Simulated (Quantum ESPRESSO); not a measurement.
# Simulated XPS, UPS and emission spectra of NbSi2

What would valence photoemission of NbSi2 look like, and what sets its shape?

Main program and level: Quantum ESPRESSO 7.5; DFT, PBE, plane waves, ultrasoft GBRV pseudopotentials, scalar-relativistic, in the first sound run; inputs show where later runs differ.

## 1. The structure

Symmetry: P6_222, No. 180, hexagonal system. The conventional cell has a = 4.819 Å, b = 4.819 Å, c = 6.592 Å, α = 90.00°, β = 90.00°, γ = 120.00°. Nb has 10 Si at 2.62 to 2.84 Å nearest. Nearest to Si lie 5 Si at 2.57 to 2.84 Å and 5 Nb at 2.62 to 2.84 Å. Farther neighbours are not listed.

## 2. The base run: self-consistent run

First the self-consistent run; potential, DOS and bands follow from it in later steps.

File scf.in:

```
&control
  calculation = 'scf'
  prefix = 'pes'
  outdir = './tmp'
  pseudo_dir = './pp'
  tprnfor = .true.
  tstress = .true.
/
&system
  ibrav = 0
  nat = 9
  ntyp = 2
  ecutwfc = 40.0
  ecutrho = 200.0
  occupations = 'smearing'
  nbnd = 54
  smearing = 'fd'
  degauss = 0.00367
/
&electrons
  conv_thr = 5.4e-08
  mixing_beta = 0.5
  electron_maxstep = 120
/
ATOMIC_SPECIES
Nb 92.9064 nb_pbe_v1.uspp.F.UPF
Si 28.0850 si_pbe_v1.uspp.F.UPF
CELL_PARAMETERS angstrom
 4.819000000 0.000000000 0.000000000
 -2.409500000 4.173376421 0.000000000
 0.000000000 0.000000000 6.592000000
ATOMIC_POSITIONS crystal
Nb 0.000000000 0.500000000 0.166666667
Nb 0.500000000 0.500000000 0.833333333
Nb 0.500000000 0.000000000 0.500000000
Si 0.319800000 0.159900000 0.166666667
Si 0.159900000 0.840100000 0.833333333
Si 0.840100000 0.680200000 0.500000000
Si 0.680200000 0.840100000 0.166666667
Si 0.840100000 0.159900000 0.833333333
Si 0.159900000 0.319800000 0.500000000
K_POINTS automatic
12 12 6 0 0 0
```

On the command line:

```sh
$ OMP_NUM_THREADS=1 mpirun -n 4 pw.x -nk 4 -in scf.in > scf.out
```

Log:

```text
Program PWSCF v.7.5 starts

     This program is part of the open-source Quantum ESPRESSO suite
     for quantum simulation of materials; please cite
         "P. Giannozzi et al., J. Phys.:Condens. Matter 21 395502 (2009);
         "P. Giannozzi et al., J. Phys.:Condens. Matter 29 465901 (2017);
         "P. Giannozzi et al., J. Chem. Phys. 152 154105 (2020);
          URL
     in publications or presentations arising from this work. More details at

     Parallel version (MPI & OpenMP), running on       4 processor cores
     Number of MPI processes:                 4
     Threads/MPI process:                     1

     MPI processes distributed on     1 nodes
     216448 MiB available memory on the printing compute node when the environment starts

     Current dimensions of program PWSCF are:
     Max number of different atomic species (ntypx) = 10
     Max number of k-points (npk) =  40000
     Max angular momentum in pseudopotentials (lmaxx) =  4
     Message from routine setup:
     using ibrav=0 with symmetry is DISCOURAGED, use correct ibrav instead

     K-points division:     npool     =       4
     Subspace diagonalization in iterative solution of the eigenvalue problem:
     a serial algorithm will be used

     G-vector sticks info
     --------------------
     sticks:   dense  smooth     PW     G-vecs:    dense   smooth      PW
     Sum        1147     925    265                42771    30663    4827

     Using Slab Decomposition

     bravais-lattice index     =            0
     lattice parameter (alat)  =       9.1066  a.u.
     unit-cell volume          =     894.6605 (a.u.)^3
     number of atoms/cell      =            9
     number of atomic types    =            2
     number of electrons       =        63.00
     number of Kohn-Sham states=           54
     kinetic-energy cutoff     =      40.0000  Ry
     charge density cutoff     =     200.0000  Ry
     scf convergence threshold =      5.4E-08
     mixing beta               =       0.5000
     number of iterations used =            8  plain     mixing
     Exchange-correlation= SLA  PW   PBE  PBE
                           (   1   4   3   4   0   0   0)

     celldm(1)=   9.106590  celldm(2)=   0.000000  celldm(3)=   0.000000
     celldm(4)=   0.000000  celldm(5)=   0.000000  celldm(6)=   0.000000

     crystal axes: (cart. coord. in units of alat)
               a(1) = (   1.000000   0.000000   0.000000 )
               a(2) = (  -0.500000   0.866025   0.000000 )
               a(3) = (   0.000000   0.000000   1.367919 )

     reciprocal axes: (cart. coord. in units 2 pi/alat)
               b(1) = (  1.000000  0.577350 -0.000000 )
               b(2) = (  0.000000  1.154701  0.000000 )
               b(3) = (  0.000000 -0.000000  0.731038 )

     PseudoPot. # 1 for Nb read from file:
     ./pp/nb_pbe_v1.uspp.F.UPF
     Pseudo is Ultrasoft + core correction, Zval = 13.0
     Generated by new atomic code, or converted to UPF format
     Using radial grid of  887 points,  6 beta functions with:
                l(1) =   0
                l(2) =   0
                l(3) =   1
                l(4) =   1
                l(5) =   2
                l(6) =   2
     Q(r) pseudized with  6 coefficients,  rinner =    1.000   1.000   1.000
                                                       1.000   1.000

     PseudoPot. # 2 for Si read from file:
     ./pp/si_pbe_v1.uspp.F.UPF
     Pseudo is Ultrasoft + core correction, Zval =  4.0
     Generated by new atomic code, or converted to UPF format
     Using radial grid of  899 points,  6 beta functions with:
                l(1) =   0
                l(2) =   0
                l(3) =   1
                l(4) =   1
                l(5) =   2
                l(6) =   2
     Q(r) pseudized with  8 coefficients,  rinner =    0.900   0.900   0.900
                                                       0.900   0.900

     atomic species   valence    mass     pseudopotential
     Nb               13.00    92.90640     Nb( 1.00)
     Si                4.00    28.08500     Si( 1.00)

     12 Sym. Ops. (no inversion) found ( 8 have fractional translation)

   Cartesian axes

     site n.     atom                  positions (alat units)
         1        Nb     tau(   1) = (  -0.2500000   0.4330127   0.2279864  )
         2        Nb     tau(   2) = (   0.2500000   0.4330127   1.1399322  )
         3        Nb     tau(   3) = (   0.5000000   0.0000000   0.6839593  )
         4        Si     tau(   4) = (   0.2398500   0.1384775   0.2279864  )
         5        Si     tau(   5) = (  -0.2601500   0.7275479   1.1399322  )
         6        Si     tau(   6) = (   0.5000000   0.5890705   0.6839593  )
         7        Si     tau(   7) = (   0.2601500   0.7275479   0.2279864  )
         8        Si     tau(   8) = (   0.7601500   0.1384775   1.1399322  )
         9        Si     tau(   9) = (   0.0000000   0.2769549   0.6839593  )

     number of k points=    76  Fermi-Dirac smearing, width (Ry)=  0.0037
                       cart. coord. in units 2pi/alat
        k(    1) = (   0.0000000   0.0000000   0.0000000), wk =   0.0023148
        k(    2) = (   0.0000000   0.0000000   0.1218396), wk =   0.0046296
        k(    3) = (   0.0000000   0.0000000   0.2436792), wk =   0.0046296
        k(    4) = (   0.0000000   0.0000000  -0.3655188), wk =   0.0023148
        k(    5) = (   0.0000000   0.0962250   0.0000000), wk =   0.0138889
        k(    6) = (   0.0000000   0.0962250   0.1218396), wk =   0.0277778
        k(    7) = (   0.0000000   0.0962250   0.2436792), wk =   0.0277778
        k(    8) = (   0.0000000   0.0962250  -0.3655188), wk =   0.0138889
        k(    9) = (   0.0000000   0.1924501   0.0000000), wk =   0.0138889
        k(   10) = (   0.0000000   0.1924501   0.1218396), wk =   0.0277778
        k(   11) = (   0.0000000   0.1924501   0.2436792), wk =   0.0277778
        k(   12) = (   0.0000000   0.1924501  -0.3655188), wk =   0.0138889
        k(   13) = (   0.0000000   0.2886751   0.0000000), wk =   0.0138889
        k(   14) = (   0.0000000   0.2886751   0.1218396), wk =   0.0277778
        k(   15) = (   0.0000000   0.2886751   0.2436792), wk =   0.0277778
        k(   16) = (   0.0000000   0.2886751  -0.3655188), wk =   0.0138889
[...]
k(   69) = (   0.2500000   0.5292377   0.0000000), wk =   0.0277778
        k(   70) = (   0.2500000   0.5292377   0.1218396), wk =   0.0555556
        k(   71) = (   0.2500000   0.5292377   0.2436792), wk =   0.0555556
        k(   72) = (   0.2500000   0.5292377  -0.3655188), wk =   0.0277778
[...]
-16.3433 -16.3301 -16.3227 -16.2630   2.1452   3.2730   6.3630   8.1878
     8.6096   8.8663   8.9874   9.3014   9.7128  10.1657  10.2557  10.4357
    11.8591  12.0728  12.3174  12.3993  12.7603  12.7632  13.1490  14.2279
[...]
19.6761  21.1489  21.3145  21.5213  22.1051  22.5692

          k = 0.0000 0.0000-0.3655 (  3758 PWs)   bands (ev):

[...]
19.6960  20.3768  21.6598  21.6598  22.1088  22.1088

          k = 0.0000 0.0962 0.0000 (  3824 PWs)   bands (ev):

[...]
19.8223  19.9527  20.5619  21.7281  22.0137  22.6564

          k = 0.0000 0.0962 0.1218 (  3818 PWs)   bands (ev):

[...]
19.8777  20.5045  21.3529  21.5372  22.1557  22.7896

          k = 0.0000 0.0962 0.2437 (  3802 PWs)   bands (ev):

[...]
19.9203  21.1587  21.3716  21.5584  22.1918  22.9007

          k = 0.0000 0.0962-0.3655 (  3796 PWs)   bands (ev):

[...]
19.9231  20.4799  21.6735  21.8273  22.2238  22.3043

          k = 0.0000 0.1925 0.0000 (  3836 PWs)   bands (ev):

[...]
20.5066  20.7768  20.9859  21.4508  21.6514  22.6707

          k = 0.0000 0.1925 0.1218 (  3821 PWs)   bands (ev):

[...]
20.5366  20.7078  21.2637  21.7669  22.2353  22.6465

          k = 0.0000 0.1925 0.2437 (  3802 PWs)   bands (ev):

[...]
20.4549  21.1724  21.4672  22.0869  22.4362  23.0919

          k = 0.0000 0.1925-0.3655 (  3792 PWs)   bands (ev):

[...]
20.3845  20.8653  21.8302  21.9614  22.5365  23.0793

          k = 0.0000 0.2887 0.0000 (  3840 PWs)   bands (ev):

[...]
20.8071  21.4922  21.5775  21.7460  21.7911  22.5636

          k = 0.0000 0.2887 0.1218 (  3824 PWs)   bands (ev):

[...]
21.0259  21.2459  21.7307  21.9533  22.3384  22.6632

          k = 0.0000 0.2887 0.2437 (  3818 PWs)   bands (ev):

[...]
20.8400  21.1793  21.9792  22.4446  22.6265  22.8741

          k = 0.0000 0.2887-0.3655 (  3810 PWs)   bands (ev):

[...]
20.9606  21.4849  21.9185  22.1008  23.0015  23.2228

          k = 0.0000 0.3849 0.0000 (  3820 PWs)   bands (ev):

[...]
k = 0.0000 0.3849 0.1218 (  3833 PWs)   bands (ev):

[...]
k = 0.0000 0.3849 0.2437 (  3836 PWs)   bands (ev):

[...]
k = 0.0000 0.3849-0.3655 (  3822 PWs)   bands (ev):

[...]
k = 0.0000 0.4811 0.0000 (  3822 PWs)   bands (ev):

[...]
k = 0.0000 0.4811-0.3655 (  3824 PWs)   bands (ev):

[...]
k = 0.0000-0.5774 0.0000 (  3842 PWs)   bands (ev):

[...]
k = 0.0000-0.5774 0.1218 (  3824 PWs)   bands (ev):

[...]
k = 0.0000-0.5774 0.2437 (  3836 PWs)   bands (ev):

[...]
k = 0.0000-0.5774-0.3655 (  3852 PWs)   bands (ev):

[...]
k = 0.0833 0.1443-0.3655 (  3802 PWs)   bands (ev):

[...]
k = 0.0833 0.2406-0.3655 (  3812 PWs)   bands (ev):

[...]
k = 0.0833 0.3368-0.3655 (  3812 PWs)   bands (ev):

[...]
k = 0.0833 0.4330-0.3655 (  3818 PWs)   bands (ev):

[...]
k = 0.0833 0.5292-0.3655 (  3826 PWs)   bands (ev):

[...]
k = 0.1667 0.2887-0.3655 (  3808 PWs)   bands (ev):

[...]
k = 0.1667 0.3849-0.3655 (  3814 PWs)   bands (ev):

[...]
k = 0.1667 0.4811-0.3655 (  3822 PWs)   bands (ev):

[...]
k = 0.1667 0.5774-0.3655 (  3820 PWs)   bands (ev):

[...]
k = 0.2500 0.4330 0.1218 (  3823 PWs)   bands (ev):

[...]
k = 0.2500 0.4330 0.2437 (  3825 PWs)   bands (ev):

[...]
k = 0.2500 0.4330-0.3655 (  3814 PWs)   bands (ev):

[...]
k = 0.2500 0.5292 0.0000 (  3818 PWs)   bands (ev):

[...]
k = 0.2500 0.5292 0.1218 (  3822 PWs)   bands (ev):

[...]
k = 0.2500 0.5292 0.2437 (  3823 PWs)   bands (ev):

[...]
k = 0.2500 0.5292-0.3655 (  3826 PWs)   bands (ev):

[...]
20.5842  20.7997  21.2693  21.4019  22.1740  22.2472

          k = 0.3333 0.5774 0.0000 (  3843 PWs)   bands (ev):

[...]
21.2425  21.3860  21.3860  21.8409  22.1465  22.1465

          k = 0.3333 0.5774 0.1218 (  3801 PWs)   bands (ev):

[...]
20.6581  21.0900  21.1996  21.5331  22.6749  23.3996

          k = 0.3333 0.5774 0.2437 (  3828 PWs)   bands (ev):

[...]
15.1602  16.2246  16.4429  16.7729  17.1277  17.1614  17.3385  17.7867
    17.9202  18.0468  18.2241  18.3985  19.2163  19.6939  19.8589  20.1828
    20.7730  20.8454  20.8583  21.0704  22.4629  23.3529

          k = 0.3333 0.5774-0.3655 (  3834 PWs)   bands (ev):

   -40.2466 -40.2293 -40.2293 -16.5479 -16.5214 -16.5214 -16.4003 -16.4003
   -16.3455 -16.2989 -16.2989 -16.2745   4.3633   4.3633   4.8725   5.9626
     5.9626   7.4029   9.5193   9.8972   9.8972  10.3409  11.9057  11.9057
    12.1263  12.1792  12.1792  12.3134  13.6542  13.6542  14.2427  14.2427
    15.2059  16.3673  16.5321  16.5321  17.1976  17.1976  17.5072  17.7206
    17.7206  17.7974  18.3331  18.9556  18.9556  19.7163  19.7163  20.4964
    20.5505  20.9083  20.9083  21.2603  22.1253  22.1253

     the Fermi energy is    14.3975 ev

!    total energy              =    -411.74726747 Ry
     estimated scf accuracy    <          3.5E-09 Ry
     smearing contrib. (-TS)   =      -0.00228880 Ry
     internal energy E=F+TS    =    -411.74497868 Ry

     The total energy is F=E-TS. E is the sum of the following terms:
     one-electron contribution =     -73.48315139 Ry
     hartree contribution      =      69.80627507 Ry
     xc contribution           =     -81.88526285 Ry
     ewald contribution        =    -326.18283950 Ry

     convergence has been achieved in   8 iterations

     Forces acting on atoms (cartesian axes, Ry/au):

     atom    1 type  1   force =     0.00000000   -0.00000000   -0.00000000
     atom    2 type  1   force =    -0.00000000   -0.00000000    0.00000000
     atom    3 type  1   force =     0.00000000    0.00000000   -0.00000000
     atom    4 type  2   force =    -0.00264132   -0.00152497    0.00000000
     atom    5 type  2   force =    -0.00264132    0.00152497    0.00000000
     atom    6 type  2   force =     0.00000000    0.00304993   -0.00000000
     atom    7 type  2   force =     0.00264132    0.00152497    0.00000000
     atom    8 type  2   force =     0.00264132   -0.00152497    0.00000000
     atom    9 type  2   force =     0.00000000   -0.00304993    0.00000000

     Total force =     0.007471     Total SCF correction =     0.000020

     Computing stress (Cartesian axis) and pressure

          total   stress  (Ry/bohr**3)                   (kbar)     P=       -0.30
  -0.00004088   0.00000000   0.00000000           -6.01        0.00        0.00
   0.00000000  -0.00004088  -0.00000000            0.00       -6.01       -0.00
   0.00000000   0.00000000   0.00007559            0.00        0.00       11.12

     XML data file, charge density, pseudopotentials, collected wavefunctions

     Called by init_run:

     Called by electrons:

     Called by c_bands:

     Called by *egterg:

     Called by h_psi:
                                        0.00s GPU  (     647 calls)

     General routines

     Parallel routines

=------------------------------------------------------------------------------=
   JOB DONE.
=------------------------------------------------------------------------------=
```

Elapsed: 76 s, on 4 MPI ranks of Intel Xeon Platinum 8559C (Emerald Rapids), shared host.

This step gave:

| Item | Value |
| --- | --- |
| free energy | -5602.1070 eV |
| Fermi energy | 14.40 eV |
| pressure | -0.03 GPa |

The run ends at a pressure of -0.03 GPa, with forces up to 0.078 eV/Å.

[end of part 1 of 9]

[Logs are printed without paths, hosts, clocks, repeated set-up lines and the standing remarks that a program may print on its own settings, such as how far it seeks lower states.]

[Hosts, paths, dates, database ids (printed as entryN), source tags and the programs' standing remarks are cut or masked in the printed files.]

[Maps of the electrostatic potential energy from the unnamed code leave out the sawtooth potential of an applied field or a dipole correction, so their vacuum need not be flat; work functions include it.]

[Peak lists hold at most the 14 tallest peaks of each spectrum; further lines can be left out.]
